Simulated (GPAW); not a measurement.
## Near-edge structure at the Se K edge of zinc-blende (ZnSe)₁₋ₓ(BeSe)ₓ at x = 0.75

What does the Se K edge look like in zinc-blende (ZnSe)₁₋ₓ(BeSe)ₓ at x = 0.75?

Program: GPAW 26.7.0. Level of theory: X-ray absorption from dipole matrix elements to empty bands, plane-wave PAW PBE. Results are calculated unless marked as measured.

### Step 1. Starting point

The cell holds 16 atoms: 6 Be, 8 Se and 2 Zn. Its edges and angles: a = 7.455 Å, b = 7.455 Å, c = 7.455 Å, α = 60.0°, β = 60.0°, γ = 60.0°. 16-atom zinc-blende cell, 6 of 8 Zn sites taken by Be at random, lattice constants typed for the ends and interpolated (Vegard).

### Step 2. Relaxation

The cell was built by hand, so its atoms are relaxed first: near-edge features follow bond lengths closely.

relax.py reads:

```python
import numpy as np
from ase import Atoms
from ase.parallel import parprint, paropen
from gpaw import GPAW, PW, FermiDirac, Mixer, MixerDif, setup_paths
from ase.optimize import BFGS

atoms = Atoms('BeSeBeSeBeSeBeSeZnSeBeSeZnSeBeSe',
    cell=[[0, 5.27125, 5.27125],
     [5.27125, 0, 5.27125],
     [5.27125, 5.27125, 0]],
    scaled_positions=[[0.000737, 0.99896, 0.999966],
     [0.124843, 0.129653, 0.127175],
     [0.996918, 0.998197, 0.496735],
     [0.125228, 0.125978, 0.62422],
     [0.999696, 0.497582, 0.001614],
     [0.122186, 0.626473, 0.122872],
     [0.997469, 0.502677, 0.501739],
     [0.128844, 0.62058, 0.622854],
     [0.498929, 0.997827, 0.002004],
     [0.622737, 0.130372, 0.126739],
     [0.499694, 0.001722, 0.500891],
     [0.623133, 0.128139, 0.624569],
     [0.498557, 0.501573, 0.999773],
     [0.624848, 0.624582, 0.123857],
     [0.501318, 0.499316, 0.501562],
     [0.627057, 0.623035, 0.624733]],
    pbc=True)
atoms.calc = GPAW(legacy_gpaw=True, mode=PW(400, force_complex_dtype=True), xc='PBE', setups={},
    kpts={'size': (3, 3, 3), 'gamma': True}, occupations=FermiDirac(0.08),
    charge=0, mixer=Mixer(0.1, 5, 50), maxiter=150,
    convergence={'density': 0.0001, 'eigenstates': 1e-6}, txt='relax.txt')
steps = []
opt = BFGS(atoms, logfile='-')
opt.attach(lambda: steps.append([atoms.get_potential_energy(), float(np.linalg.norm(atoms.get_forces(), axis=1).max())]))
done = opt.run(fmax=0.05, steps=30)
out = dict(done=bool(done), steps=steps, frac=atoms.get_scaled_positions().tolist())
import json
with paropen('out.json', 'w') as f:
    json.dump(out, f)
```

Launch:

```sh
$ OMP_NUM_THREADS=1 mpirun -n 4 gpaw python relax.py
```

Numbers of over 12 decimals in the logs are rounded to 6 here.

What it wrote:

```text
Input parameters:
  convergence: {density: 0.0001,
                eigenstates: 1e-06}
  kpts: {gamma: True,
         size: (3, 3, 3)}
  maxiter: 150
  mixer: {backend: pulay,
          beta: 0.1,
          method: separate,
          nmaxold: 5,
          weight: 50}
  mode: {ecut: 400.0,
         force_complex_dtype: True,
         name: pw}
  occupations: {fixmagmom: False,
                name: fermi-dirac,
[...]
15 Se   -0.00809    0.00234   -0.00823
Step     Time          Energy          fmax
BFGS:    0 02:02:20      -63.325213        2.427444
BFGS:    1 02:02:37      -63.663268        1.861093
BFGS:    2 02:02:58      -64.134630        0.228093
BFGS:    3 02:03:13      -64.140995        0.157824
BFGS:    4 02:03:26      -64.143180        0.113817
BFGS:    5 02:03:42      -64.145444        0.062631
BFGS:    6 02:03:53      -64.146125        0.051295
BFGS:    7 02:04:01      -64.146301        0.041422
[key lines of the parts left out:]
Converged after 4 iterations.
Dipole moment: (-28.613100, -31.471299, -34.896633) |e|*Ang
Free energy:    -64.146301
Fermi level: 6.10351
```

The job ended after 2.2 min (4 MPI ranks of Arm Neoverse V2, shared host; peak memory 0.3 GiB).

In 7 steps the energy fell by 821 meV (energies extrapolated to zero smearing) and the largest force to 0.041 eV/Å. Atom 10 (Se; the text counts from 1, the script from 0) is among those that moved most, by 0.15 Å.

### Step 3. The field without a hole

A plain self-consistent run shows whether there is a gap, which decides the set-up of the core-hole run.

scf.py reads:

```python
import numpy as np
from ase import Atoms
from ase.parallel import parprint, paropen
from gpaw import GPAW, PW, FermiDirac, Mixer, MixerDif, setup_paths
from gpaw.test import gen
setup_paths.insert(0, '.')
gen('Se', name='nch1s', xcname='PBE', corehole=(1, 0, 0), write_xml=True)
from gpaw.mpi import world
world.barrier()

atoms = Atoms('BeSeBeSeBeSeBeSeZnSeBeSeZnSeBeSe',
    cell=[[0, 5.27125, 5.27125],
     [5.27125, 0, 5.27125],
     [5.27125, 5.27125, 0]],
    scaled_positions=[[0.9998038, 0.0011997, 0.9998434],
     [0.1056205, 0.1316024, 0.1314343],
     [0.9989108, 0.9990953, 0.5000315],
     [0.1239515, 0.125056, 0.6246636],
     [0.9999269, 0.5000218, 0.9996312],
     [0.1037898, 0.6328271, 0.1312023],
     [0.999905, 0.499986, 0.4995875],
     [0.1255408, 0.6243676, 0.6244698],
     [0.4986288, 0.0014295, 0.0000413],
     [0.6386609, 0.1125613, 0.139735],
     [0.4991494, 0.0007874, 0.5009497],
     [0.6306679, 0.1314842, 0.6068349],
     [0.4962987, 0.5032289, 0.9982361],
     [0.638873, 0.6106517, 0.1391295],
     [0.501235, 0.4998112, 0.500116],
     [0.6312656, 0.6325583, 0.6053882]],
    pbc=True)
atoms.calc = calc = GPAW(legacy_gpaw=True, mode=PW(400, force_complex_dtype=True), xc='PBE', setups={1: 'nch1s'},
    kpts={'size': (3, 3, 3), 'gamma': True}, occupations=FermiDirac(0.05),
    charge=0, mixer=Mixer(0.1, 5, 50), maxiter=150,
    convergence={'density': 0.0001, 'eigenstates': 1e-6}, txt='scf.txt')
energy = atoms.get_potential_energy() + calc.get_reference_energy()
ef = calc.get_fermi_level()
out = dict(energy=energy, fermi=ef, forces=atoms.get_forces().tolist())
parprint(f'all-electron energy {energy:.4f} eV, Fermi level {ef:.4f} eV')
ev = np.array([[calc.get_eigenvalues(k, s) for k in range(len(calc.get_ibz_k_points()))] for s in range(calc.get_number_of_spins())])
out['homo'], out['lumo'], out['counts'] = ev[ev < ef].max(), ev[ev > ef].min(), sorted(set((ev < ef).sum((0, 2)).tolist()))
out['filled'] = (ev[:, 0] < ef).sum(1).tolist()
import json
with paropen('out.json', 'w') as f:
    json.dump(out, f)
```

Launch:

```sh
$ OMP_NUM_THREADS=1 mpirun -n 4 gpaw python scf.py
```

What it wrote:

```text
Input parameters:
  convergence: {density: 0.0001,
                eigenstates: 1e-06}
  kpts: {gamma: True,
         size: (3, 3, 3)}
  maxiter: 150
  mixer: {backend: pulay,
          beta: 0.1,
          method: separate,
          nmaxold: 5,
          weight: 50}
  mode: {ecut: 400.0,
         force_complex_dtype: True,
         name: pw}
  occupations: {fixmagmom: False,
                name: fermi-dirac,
                width: 0.05}
  setups: {1: nch1s}
  xc: PBE

Initialize ...

[... PAW data sets ...]

Reference energy: -628940.021038  # eV

Spin-paired calculation

[... convergence settings ...]
Symmetries present (total): 1
  [... symmetry matrices ...]

27 k-points: 3 x 3 x 3 Monkhorst-Pack grid
14 k-points in the irreducible part of the Brillouin zone
       k-points in crystal coordinates                weights
   0:     0.00000000    0.00000000    0.00000000          1/27
   1:     0.00000000    0.00000000    0.33333333          2/27
   2:     0.00000000    0.33333333   -0.33333333          2/27
   3:     0.00000000    0.33333333    0.00000000          2/27
   4:     0.00000000    0.33333333    0.33333333          2/27
   5:     0.33333333   -0.33333333   -0.33333333          2/27
   6:     0.33333333   -0.33333333    0.00000000          2/27
   7:     0.33333333   -0.33333333    0.33333333          2/27
   8:     0.33333333    0.00000000   -0.33333333          2/27
   9:     0.33333333    0.00000000    0.00000000          2/27
          ...
  13:     0.33333333    0.33333333    0.33333333          2/27

Wave functions: Plane wave expansion
  Cutoff energy: 400.000 eV
  Number of coefficients (min, max): 5209, 5365
  Pulay-stress correction: 0.000000 eV/Ang^3 (de/decut=0.000000)
  Using FFTW library
  Wavefunction extrapolation:
    Improved wavefunction reuse through dual PAW basis

Occupation numbers: Fermi-Dirac:
  width: 0.0500  # eV

Eigensolver
   Davidson(niter=2)

Densities:
  Coarse grid: 35*35*35 grid
  Fine grid: 70*70*70 grid
  Total Charge: 0.000000

Density mixing:
  Method: separate
  Backend: pulay
  Linear mixing parameter: 0.1
  old densities: 5
  Width of damping distribution: 1.1
  Damping of long wavelength oscillations: 50

[... Hamiltonian set-up ...]
Number of atoms: 16
Number of atomic orbitals: 74
Number of bands in calculation: 55
Number of valence electrons: 84
Bands to converge: occupied

... initialized

Initializing position-dependent things.

Density initialized from atomic densities
Creating initial wave functions:
  55 bands from LCAO basis set

                              Be

                                Be
                        Be

                          Be
                          Se
                  Se          Zn
                      Be
                    Se
            Se           Se
                Be
                 Se
        Zn
                  Se
          Se

Atomic positions and initial magnetic moments

Positions:
   0 Be     5.276748   10.540640    5.276540    ( 0.0000,  0.0000,  0.0000)
   1 Se     1.386532    1.249575    1.250461    ( 0.0000,  0.0000,  0.0000)
   2 Be     7.902272    7.901300   10.531990    ( 0.0000,  0.0000,  0.0000)
   3 Se     3.951959    3.946137    1.312581    ( 0.0000,  0.0000,  0.0000)
   4 Be     7.905046   10.540171    7.906605    ( 0.0000,  0.0000,  0.0000)
   5 Se     4.027390    1.238702    3.882892    ( 0.0000,  0.0000,  0.0000)
   6 Be     5.269002    7.904200    7.906300    ( 0.0000,  0.0000,  0.0000)
[...]
13 Se     3.952284    4.101046    6.586557    ( 0.0000,  0.0000,  0.0000)
  14 Be     5.270866    5.278371    5.276765    ( 0.0000,  0.0000,  0.0000)
  15 Se     6.525525    6.518711    6.661932    ( 0.0000,  0.0000,  0.0000)

Unit cell:
           periodic     x           y           z      points  spacing
  1. axis:    yes    0.000000    5.271250    5.271250    35     0.1739
  2. axis:    yes    5.271250    0.000000    5.271250    35     0.1739
  3. axis:    yes    5.271250    5.271250    0.000000    35     0.1739

  Lengths:   7.454673   7.454673   7.454673
  Angles:   60.000000  60.000000  60.000000

Effective grid spacing dv^(1/3) = 0.1898

iter:   1   -64.862881
iter:   2   -64.770431   -0.93  -1.10
iter:   3   -64.199025   -1.30  -1.14
iter:   4   -64.224508   -1.69  -1.34
iter:   5   -64.162824   -2.12  -1.59
iter:   6   -64.149253   -3.46  -2.13
iter:   7   -64.146744c  -3.58  -2.22
iter:   8   -64.146524c  -4.42  -2.70
iter:   9   -64.145608c  -4.70  -2.78
iter:  10   -64.145498c  -5.23  -3.02
iter:  11   -64.145460c  -4.97  -3.17
iter:  12   -64.145457c  -5.75  -3.56
iter:  13   -64.145468c  -6.40c -3.78
iter:  14   -64.145447c  -6.16c -3.68
iter:  15   -64.145443c  -6.32c -3.89
iter:  16   -64.145440c  -6.89c -3.95
iter:  17   -64.145442c  -6.92c -4.24c

Converged after 17 iterations.

Dipole moment: (-28.613795, -31.472251, -34.897771) |e|*Ang

Energy contributions relative to reference atoms: (reference = -628940.021038)

Kinetic:       +112.565915
Potential:      -99.743416
External:        +0.000000
XC:             -76.114288
Entropy (-ST):   -0.000000
Local:           -0.853652
SIC:             +0.000000
--------------------------
Free energy:    -64.145442
Extrapolated:   -64.145442

Showing only first 2 kpts
 Kpt  Band  Eigenvalues  Occupancy
  0    40      4.74398    2.00000
  0    41      4.90812    2.00000
  0    42      7.32606    0.00000
  0    43      7.35450    0.00000

  1    40      4.47941    2.00000
  1    41      4.64762    2.00000
  1    42      8.10149    0.00000
  1    43      8.11019    0.00000

Fermi level: 5.95241

Gap: 2.418 eV
Transition (v -> c):
  (s=0, k=0, n=41, [0.00, 0.00, 0.00]) -> (s=0, k=0, n=42, [0.00, 0.00, 0.00])
No difference between direct/indirect transitions

Forces in eV/Ang:
  0 Be   -0.01349   -0.00166   -0.01128
  1 Se    0.00919    0.00523   -0.00088
  2 Be    0.01422    0.01211    0.02758
  3 Se    0.00839    0.00667    0.01195
  4 Be   -0.00162    0.00923   -0.00018
  5 Se   -0.00880    0.01688    0.00410
  6 Be    0.00730   -0.00141   -0.00483
[...]
13 Se    0.00668   -0.01997    0.01091
 14 Be    0.01050   -0.00870   -0.02140
 15 Se   -0.00917    0.00624   -0.01121
Scalar-relativistic atomic PBE calculation for Se (Selenium, Z=34)
Core hole in 1s state (1s occupation: 2.0)
600 radial gridpoints.
|------------------------------------------------|
|------------------------------------------------|
[... the atom generator's iteration count ...]

Energy contributions:
-------------------------
Kinetic:    +2477.789467
XC:           -87.790224
Potential:  -4819.259293
-------------------------
Total:      -2429.260050

state      eigenvalue         ekin         rmax
-----------------------------------------------
1s^2.0 :  -459.242753   587.200225        0.029
2s^2.0 :   -59.035804   114.329805        0.165
2p^6.0 :   -51.951958   111.151680        0.132
3s^2.0 :    -7.842399    26.895981        0.502
3p^6.0 :    -5.622421    24.303443        0.500
3d^10.0:    -1.952373    19.200755        0.453
4s^2.0 :    -0.634914     3.625453        1.511
4p^4.0 :    -0.239319     2.237064        1.809
-----------------------------------------------
(units: Bohr and Hartree)

Generating PAW setup
Kinetic energy of the core from tauc = 2492.234148
Cutoffs:
rc(s)=1.600
rc(p)=1.900
rc(d)=1.600
rc(vbar)=1.440
rc(comp)=1.600
rc(nct)=1.900

Kinetic energy of the core states: 2461.590304
Charge: 0.0
Core electrons: 28.0
Valence electrons: 6.0
Pseudo-core charge: 1.078259
Shape function alpha=3.906
Pseudo-electron charge 7.368440
state    eigenvalue         norm
--------------------------------
4s(2) :    -0.634914     1.091049
*s    :     0.365086
4p(4) :    -0.239319     1.027021
*p    :     0.760681
*d    :     0.000000
--------------------------------

Diagonalizing with gridspacing h=0.050

state   all-electron     PAW
-------------------------------
4s:      -0.634914    -0.635422
4p:      -0.239319    -0.239692
*d:                    0.039336
*f:                    0.072876
-------------------------------
all-electron energy -629004.1665 eV, Fermi level 5.9524 eV
```

It took 36 s on 4 MPI ranks; peak memory 0.29 GiB; 2.4 min of CPU time.

The mesh shows a gap of 2.42 eV. The excited electron is kept all the same, so that all members of the series, with or without a gap, are treated alike.

### Step 4. Cell without a hole, the energy reference

The photon energy needs a difference of total energies, so the cell and mesh of the coming hole run are first run without a hole.

Changes to scf.py since step 3:

```diff
@@ -32,3 +32,3 @@
 atoms.calc = calc = GPAW(legacy_gpaw=True, mode=PW(400, force_complex_dtype=True), xc='PBE', setups={1: 'nch1s'},
-    kpts={'size': (3, 3, 3), 'gamma': True}, occupations=FermiDirac(0.05),
+    kpts={'size': (3, 3, 3), 'gamma': True}, occupations=FermiDirac(0.02),
     charge=0, mixer=Mixer(0.1, 5, 50), maxiter=150,
```

What it wrote:

```text
Input parameters:
  convergence: {density: 0.0001,
                eigenstates: 1e-06}
  kpts: {gamma: True,
         size: (3, 3, 3)}
  maxiter: 150
  mixer: {backend: pulay,
          beta: 0.1,
          method: separate,
          nmaxold: 5,
          weight: 50}
  mode: {ecut: 400.0,
         force_complex_dtype: True,
         name: pw}
  occupations: {fixmagmom: False,
                name: fermi-dirac,
[...]
4s(2) :    -0.634914     1.091049
*s    :     0.365086
4p(4) :    -0.239319     1.027021
*p    :     0.760681
*d    :     0.000000
--------------------------------

Diagonalizing with gridspacing h=0.050

state   all-electron     PAW
-------------------------------
4s:      -0.634914    -0.635422
4p:      -0.239319    -0.239692
*d:                    0.039336
*f:                    0.072876
-------------------------------
all-electron energy -629004.1665 eV, Fermi level 5.9024 eV
[key lines of the parts left out:]
Converged after 17 iterations.
Dipole moment: (-28.613795, -31.472251, -34.897771) |e|*Ang
Free energy:    -64.145442
Fermi level: 5.90243
```

Run time: 36 s. Hardware: 4 MPI ranks; peak memory 0.3 GiB; 2.4 min of CPU time.

Reference energy: -629004.167 eV with the cores included.

[end of part 1 of 3]

[Banner, clock and machine lines of the logs are left out without a mark of their own.]

[Logs are printed without paths, hosts, clocks, repeated set-up lines and the standing remarks that a program may print on its own settings, such as how far it seeks lower states.]

[Hosts, paths, dates, database ids (printed as entryN), source tags and the programs' standing remarks are cut or masked in the printed files.]

[Lists of maxima count a maximum above −3 eV only where it reaches 4 % of the highest in the window and stands out from its surroundings by 2 % of it (1.5 % where it reaches 55 %); shoulders and weaker maxima are passed over, and of the rest the first, up to two pre-edge ones and the few strongest are named.]
